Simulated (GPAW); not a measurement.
# Hf2CCl2 MXene monolayer in an electric field

How does Hf2CCl2 MXene monolayer screen a perpendicular field?

Method: GPAW, PAW setups; layer in a repeated cell with vacuum, relaxation of atoms and in-plane cell, in the first sound run; inputs show where later runs differ, in GPAW 26.7.0.

## Step 1: Starting point

The cell holds 5 atoms: 2 Cl, 2 Hf and 1 C. Cell: a = 3.289 Å, b = 3.289 Å, c = 20.133 Å, α = 90.0°, β = 90.0°, γ = 120.0°. Vacuum lies along c.

## Step 2: Relaxation

Forces are removed first; all later runs use this geometry.

Contents of run.py:

```python
import json
import numpy as np
from ase import Atoms
from ase.filters import FrechetCellFilter
from ase.optimize import BFGS
from gpaw import GPAW, PW

slab = Atoms(
    ['Cl', 'Hf', 'C', 'Hf', 'Cl'],
    positions=[
        [-0.00000, 1.89891, 7.00000],
        [1.64450, 0.94945, 8.76867],
        [0.00000, 0.00000, 10.06642],
        [-0.00000, 1.89891, 11.36417],
        [1.64450, 0.94945, 13.13284]],
    cell=[[3.289, 0.0, 0.0], [-1.6445, 2.84836, 0.0], [0.0, 0.0, 20.1328]],
    pbc=[True, True, True])

slab.calc = GPAW(mode=PW(600), xc='PBE', kpts={'size': (12, 12, 1), 'gamma': True},
                 occupations={'name': 'fermi-dirac', 'width': 0.05}, nbands='160%',
                 convergence={'density': 1e-05}, maxiter=200,
                 symmetry={'tolerance': 1e-3}, txt='slab.txt')
result = {}
# The in-plane cell is free; stress needs a cell that repeats along all three vectors
path = []
opt = BFGS(FrechetCellFilter(slab, mask=[1, 1, 0, 0, 0, 1]), maxstep=0.2)
opt.attach(lambda: path.append((slab.get_potential_energy(), slab.positions.tolist(), slab.get_forces().tolist())))
result['relaxed'] = bool(opt.run(fmax=0.02, steps=45))
result['path'] = path
result['cell'] = slab.cell.tolist()
print('in-plane lattice', slab.cell.cellpar().round(4)[[0, 1, 5]])
energy = slab.get_potential_energy()
fermi = slab.calc.get_fermi_level()
v = slab.calc.get_electrostatic_potential().mean((0, 1)) - fermi
n = slab.calc.get_pseudo_density().mean((0, 1))
L = slab.cell[2, 2]
z = np.arange(len(v)) * L / len(v)
low, high = slab.positions[:, 2].min(), slab.positions[:, 2].max()
below, above = np.interp([low - 4.8, high + 4.8], z, v)
slopes = [np.interp(x, z, np.gradient(v, z)) for x in (low - 4.8, high + 4.8)]
eps = np.array([[slab.calc.get_eigenvalues(k, s) for k in range(len(slab.calc.get_ibz_k_points()))]
                for s in range(slab.calc.get_number_of_spins())]) - fermi
top, bottom = eps[eps < 0].max(), eps[eps > 0].min()
dipole = slab.get_dipole_moment()[2]
print(f'energy {energy:.4f} eV, Fermi level {fermi:.4f} eV, dipole {dipole:.5f} e A')
print(f'potential 4.8 A off the faces, from the Fermi level: lower {below:.4f} eV, upper {above:.4f} eV')
print(f'slope of the potential there: lower {slopes[0]:.5f}, upper {slopes[1]:.5f} eV/A')
print(f'nearest levels on the mesh: {top:.4f} and {bottom:.4f} eV')
print('magnetic moment', round(slab.get_magnetic_moment(), 3))
result.update(energy=energy, fermi=fermi, dipole=dipole, below=below, above=above, slopes=slopes, edges=[top, bottom],
              z=z.tolist(), v=v.tolist(), n=n.tolist(), positions=slab.positions.tolist(),
              forces=slab.get_forces(apply_constraint=False).tolist(), moments=slab.get_magnetic_moments().tolist())
json.dump(result, open('result.json', 'w'))
```

Run with:

```bash
> OMP_NUM_THREADS=1 OPENBLAS_NUM_THREADS=1 python run.py
```

Log:

```text
Step          Energy          fmax
BFGS:    0      -34.772404        2.005796
BFGS:    1      -34.882645        1.238795
BFGS:    2      -34.986334        0.649906
BFGS:    3      -35.009228        0.580006
BFGS:    4      -35.048809        0.580957
BFGS:    5      -35.103543        0.471414
BFGS:    6      -35.120538        0.306823
BFGS:    7      -35.125512        0.191525
BFGS:    8      -35.128902        0.206344
BFGS:    9      -35.132413        0.190601
BFGS:   10      -35.133713        0.074907
BFGS:   11      -35.133886        0.008231
in-plane lattice [  3.4089   3.4089 120.    ]
energy -35.1305 eV, Fermi level 1.7040 eV, dipole 0.00053 e A
potential 4.8 A off the faces, from the Fermi level: lower 3.9050 eV, upper 3.9023 eV
slope of the potential there: lower 0.00061, upper 0.00058 eV/A
nearest levels on the mesh: -0.1914 and 0.0462 eV
magnetic moment 0.0
```

Elapsed: 6.5 min, on 1 thread of AMD EPYC 9R14 (Zen 4), shared host; peak memory 0.72 GiB.

Numbers from this step:

```yaml
dipole_along_the_normal: 5.28e-4 e·Å
levels_nearest_the_fermi_level_on_the_mesh: -0.1914, 0.04618 eV from the Fermi level
```

Table of electrostatic potential energy of an electron (without an applied field's), less the Fermi level, planar mean by z:

```
z (Å)  electrostatic potential energy of an electron (without an applied field's), less the Fermi level, planar mean (eV)
  0.0                                                                                                                3.90
  0.5                                                                                                                3.90
  1.0                                                                                                                3.90
  1.5                                                                                                                3.90
  2.0                                                                                                                3.90
  2.5                                                                                                                3.91
  3.0                                                                                                                3.91
  3.5                                                                                                                3.91
  4.0                                                                                                                3.90
  4.5                                                                                                                3.90
  5.0                                                                                                                3.87
  5.5                                                                                                                3.72
  6.0                                                                                                                2.87
  6.5                                                                                                               -1.74
  7.0                                                                                                               -15.9
  7.5                                                                                                               -8.84
  8.0                                                                                                               -4.95
  8.5                                                                                                               -14.1
  9.0                                                                                                               -19.7
  9.5                                                                                                               -9.97
 10.0                                                                                                               -11.2
 10.5                                                                                                               -8.74
 11.0                                                                                                               -17.6
 11.5                                                                                                               -17.3
 12.0                                                                                                               -6.36
 12.5                                                                                                               -6.09
 13.0                                                                                                               -17.3
 13.5                                                                                                               -4.66
 14.0                                                                                                                2.27
 14.5                                                                                                                3.61
 15.0                                                                                                                3.85
 15.5                                                                                                                3.89
 16.0                                                                                                                3.90
 16.5                                                                                                                3.90
 17.0                                                                                                                3.90
 17.5                                                                                                                3.90
 18.0                                                                                                                3.90
 18.5                                                                                                                3.90
 19.0                                                                                                                3.90
 19.5                                                                                                                3.90
 20.0                                                                                                                3.90
```

The pseudo valence density, planar mean oscillates, so the rows of the table below give means over windows of 1.51 Å about each position, cut where the curve ends. Its maxima inside the range that stand out by 2 % of the span (Å: e/Å³): 7.4: 0.503, 8.9: 1.06, 11.2: 1.06, 12.8: 0.503. Its minima: 8.1: 0.301, 10.1: 0.520, 12.1: 0.301.

Table of pseudo valence density, planar mean by z; means over each step:

z (Å), pseudo valence density, planar mean (e/Å³) and a bar:
```
     3.78       0.00 
     5.29       0.02 #
     6.80       0.36 ###############
     8.31       0.59 #########################
     9.82       0.59 #########################
    11.33       0.71 ##############################
    12.84       0.42 ##################
    14.35       0.08 ###
    15.86       0.00 
    17.37       0.00
```

The relaxation lowered the energy of the cell by 0.364 eV (energies extrapolated to zero smearing; the optimiser's log prints free energies). The largest force left on a free atom is 0.0082 eV/Å.

## Step 3: The slab's potential

With the geometry fixed, the planar mean of the potential gives the vacuum level on each side.

This step: GPAW, PAW setups; slab in vacuum (GPAW 26.7.0).

The cell differs from the one that the last finished run ended in (c 20.133 → 19.919 Å).

run.py, as its differences from that of step 2:

```diff
@@ -3,4 +3,2 @@
 from ase import Atoms
-from ase.filters import FrechetCellFilter
-from ase.optimize import BFGS
 from gpaw import GPAW, PW
@@ -10,23 +8,16 @@
     positions=[
-        [-0.00000, 1.89891, 7.00000],
-        [1.64450, 0.94945, 8.76867],
-        [0.00000, 0.00000, 10.06642],
-        [-0.00000, 1.89891, 11.36417],
-        [1.64450, 0.94945, 13.13284]],
-    cell=[[3.289, 0.0, 0.0], [-1.6445, 2.84836, 0.0], [0.0, 0.0, 20.1328]],
-    pbc=[True, True, True])
+        [-0.00000, 1.96813, 7.00000],
+        [1.70444, 0.98406, 8.79013],
+        [-0.00000, -0.00000, 9.95976],
+        [-0.00000, 1.96813, 11.12939],
+        [1.70444, 0.98406, 12.91952]],
+    cell=[[3.40889, -0.0, 0.0], [-1.70444, 2.95218, 0.0], [0.0, 0.0, 19.9195]],
+    pbc=[True, True, False])
 
-slab.calc = GPAW(mode=PW(600), xc='PBE', kpts={'size': (12, 12, 1), 'gamma': True},
+slab.calc = GPAW(mode=PW(500), xc='PBE', kpts={'size': (12, 12, 1), 'gamma': True},
                  occupations={'name': 'fermi-dirac', 'width': 0.05}, nbands='160%',
                  convergence={'density': 1e-05}, maxiter=200,
+                 poissonsolver={'dipolelayer': 'xy'},
                  symmetry={'tolerance': 1e-3}, txt='slab.txt')
 result = {}
-# The in-plane cell is free; stress needs a cell that repeats along all three vectors
-path = []
-opt = BFGS(FrechetCellFilter(slab, mask=[1, 1, 0, 0, 0, 1]), maxstep=0.2)
-opt.attach(lambda: path.append((slab.get_potential_energy(), slab.positions.tolist(), slab.get_forces().tolist())))
-result['relaxed'] = bool(opt.run(fmax=0.02, steps=45))
-result['path'] = path
-result['cell'] = slab.cell.tolist()
-print('in-plane lattice', slab.cell.cellpar().round(4)[[0, 1, 5]])
 energy = slab.get_potential_energy()
```

Log:

```text
energy -35.1056 eV, Fermi level 1.7639 eV, dipole 0.00021 e A
potential 4.8 A off the faces, from the Fermi level: lower 3.9070 eV, upper 3.9010 eV
slope of the potential there: lower 0.00003, upper -0.00003 eV/A
nearest levels on the mesh: -0.1914 and 0.0462 eV
magnetic moment 0.0
```

The job ended after 42 s (1 thread; peak memory 0.27 GiB).

Numbers from this step:

| Item | Value |
| --- | --- |
| dipole along the normal | 2.07e-4 e·Å |
| levels nearest the Fermi level on the mesh | -0.1914, 0.04616 eV from the Fermi level |
| upper work function | 3.901 eV |
| lower work function | 3.907 eV |

Table of electrostatic potential energy of an electron (without an applied field's), less the Fermi level, planar mean by z:

```
z (Å)  electrostatic potential energy of an electron (without an applied field's), less the Fermi level, planar mean (eV)
  0.0                                                                                                                3.90
  0.5                                                                                                                3.91
  1.0                                                                                                                3.91
  1.5                                                                                                                3.91
  2.0                                                                                                                3.91
  2.5                                                                                                                3.91
  3.0                                                                                                                3.91
  3.5                                                                                                                3.91
  4.0                                                                                                                3.91
  4.5                                                                                                                3.90
  5.0                                                                                                                3.86
  5.5                                                                                                                3.64
  6.0                                                                                                                2.41
  6.5                                                                                                               -4.04
  7.0                                                                                                               -17.2
  7.5                                                                                                               -6.54
  8.0                                                                                                               -6.04
  8.5                                                                                                               -16.7
  9.0                                                                                                               -18.1
  9.5                                                                                                               -8.88
 10.0                                                                                                               -11.3
 10.5                                                                                                               -9.64
 11.0                                                                                                               -19.5
 11.5                                                                                                               -14.8
 12.0                                                                                                               -5.18
 12.5                                                                                                               -8.21
 13.0                                                                                                               -16.5
 13.5                                                                                                               -2.25
 14.0                                                                                                                2.77
 14.5                                                                                                                3.70
 15.0                                                                                                                3.86
 15.5                                                                                                                3.89
 16.0                                                                                                                3.90
 16.5                                                                                                                3.90
 17.0                                                                                                                3.90
 17.5                                                                                                                3.90
 18.0                                                                                                                3.90
 18.5                                                                                                                3.90
 19.0                                                                                                                3.90
 19.5                                                                                                                3.90
```

The pseudo valence density, planar mean by z:

```
z (Å)  pseudo valence density, planar mean (e/Å³)
 0.00                                      1.6e-6
 0.57                                     -1.6e-6
 1.14                                      1.6e-6
 1.52                                      1.7e-6
 2.09                                     -1.3e-6
 2.66                                      3.3e-6
 3.23                                      7.5e-6
 3.79                                      5.8e-5
 4.17                                      2.0e-4
 4.74                                     0.00128
 5.31                                     0.00896
 5.88                                      0.0646
 6.45                                       0.341
 7.02                                       0.447
 7.40                                       0.484
 7.97                                       0.303
 8.54                                       0.830
 9.11                                       0.811
 9.68                                       0.523
10.05                                       0.520
10.62                                       0.622
11.19                                        1.04
11.76                                       0.375
12.33                                       0.399
12.71                                       0.495
13.28                                       0.445
13.85                                       0.121
14.42                                      0.0173
14.99                                     0.00244
15.56                                      3.6e-4
15.94                                      1.0e-4
16.50                                      1.8e-5
17.07                                      1.2e-6
17.64                                      2.2e-6
18.21                                     -1.5e-6
18.59                                     -1.6e-6
19.16                                      1.6e-6
19.73                                     -1.6e-6
```

The potential is flat to 2.9e-5 eV/Å where it is read, so the vacuum is wide enough.

(Continued in part 2 of 3.)

[Logs are printed without paths, hosts, clocks, repeated set-up lines and the standing remarks that a program may print on its own settings, such as how far it seeks lower states.]

[Hosts, paths, dates, database ids (printed as entryN), source tags and the programs' standing remarks are cut or masked in the printed files.]
